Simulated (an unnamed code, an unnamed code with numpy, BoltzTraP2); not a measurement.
## RbZnBr3 (invented, started as perovskite): electron mobility, acoustic against temperature, fitted and tested on a withheld row

System: RbZnBr3 (invented, started as perovskite), 1 Rb, 1 Zn and 3 Br in the cell, space group Pm-3m. Cell as run: a = 5.199, b = 5.199, c = 5.199 Å, angles 90.0, 90.0, 90.0°, 5 atoms. From the study “What limits the mobility in RbZnBr3 (invented, started as perovskite)”.

Method: DFT PBEsol, scalar-relativistic, plane waves, PAW (unnamed code). Settings shared by all rows: cutoff 420 eV. The relaxation-time mobilities include in-scattering, computed again from the inputs after a first pass without it. The continuum model cannot tell whether a carrier traps itself on a few atoms, as holes do in many halides and oxides. Two models stand side by side: the polaron model dresses the carrier and counts polar modes alone, while the relaxation-time model keeps the bare mass and adds acoustic and impurity scattering, so their mobilities need not agree. Hellwarth's formula also reads low where kT is well under the phonon energy, by about 3kT/2ħω. These are closed-form models on parabolic, isotropic bands, good for trends.

Models at n = N_ionised = 1e16 cm^-3; no intervalley or optical deformation scattering.

The table, with one value held back:

```csv
temperature (K),"electron mobility, acoustic (cm²/Vs)"
100,2170000
150,1190000
200,771000
300,?
400,273000
500,196000
700,118000
```

Choose a law, fit it, and give the withheld electron mobility, acoustic (temperature = 300 K).

**Law.** Phonon-limited mobilities often follow a power of the temperature over a limited range, a straight line of ln μ against ln T. Only rows from 200 K up are used. In symbols, ln μ = c0 + c1 ln T, with electron mobility, acoustic in cm²/Vs.

**Fit.** Least squares on 4 rows: the means are 6.01388 for ln T and 12.4842 for ln μ; the sums about the means are Sxx = 0.841449 and Sxy = -1.26003. So c1 = Sxy/Sxx = -1.4975 and c0 = 12.4842 − c1 × 6.01388 = 21.49.

```csv
temperature (K),ln T,ln μ,computed,fit,computed − fit
200,5.2983,13.5554,771000,771271.5,-271.5
400,5.9915,12.5172,273000,273137.0,-137.0
500,6.2146,12.1859,196000,195562.7,437.3
700,6.5511,11.6784,118000,118152.1,-152.1
```

The exponent is c1 = -1.5, so μ goes as T^-1.5 over this range. This recovers the T^(−3/2) law that the deformation-potential formula has built in.

**Prediction.** At temperature = 300 K, ln T = 5.7038, the fit gives ln μ = 12.9486, so the law predicts 420230.9 cm²/Vs. The computed value is 421000 cm²/Vs, 769.1 above the prediction (0.2 % of it). The row lies between fitted rows, so this is an interpolation.

Wall times in the study that this comes from, which may hold more runs than are used here (PBEsol, RbZnBr3, 5 atoms), all on 4 threads of Intel Xeon Platinum 8488C (Sapphire Rapids), shared host:

| program | run | k-mesh | cutoff | dense mesh | runs | wall time |
| --- | --- | --- | --- | --- | --- | --- |
| unnamed code | SCF | 4×4×4 | 420 eV | – | 1 | 0.73 s |
| unnamed code | cell relaxation | 8×8×8 | 420 eV | – | 3 | 3 to 9.1 s each |
| unnamed code | SCF, dense-mesh levels and bands, from a saved state | 8×8×8 | 420 eV | 10×10×10 | 1 | 3.5 s |
| unnamed code | SCF and states at listed k-points, from a saved state | 8×8×8 | 420 eV | – | 1 | 4 s |
| BoltzTraP2 | BoltzTraP2 interpolation and integration | – | – | 10×10×10 | 1 | 3.9 s |
| unnamed code | SCF and states at listed k-points | 6×6×6 | 420 eV | – | 6 | 1.4 to 2.4 s each |
| unnamed code | SCF | 6×6×6 | 420 eV | – | 1 | 6.9 s |
| unnamed code | DFPT phonons | 8×8×8 | 420 eV | – | 1 | 75 s |

[Launcher and loader lines and one remark on files are left out of these logs.]

[Logs are printed without paths, hosts, clocks, repeated set-up lines and the standing remarks that a program may print on its own settings, such as how far it seeks lower states.]

[Hosts, paths, dates, database ids (printed as entryN), source tags and the programs' standing remarks are cut or masked in the printed files.]
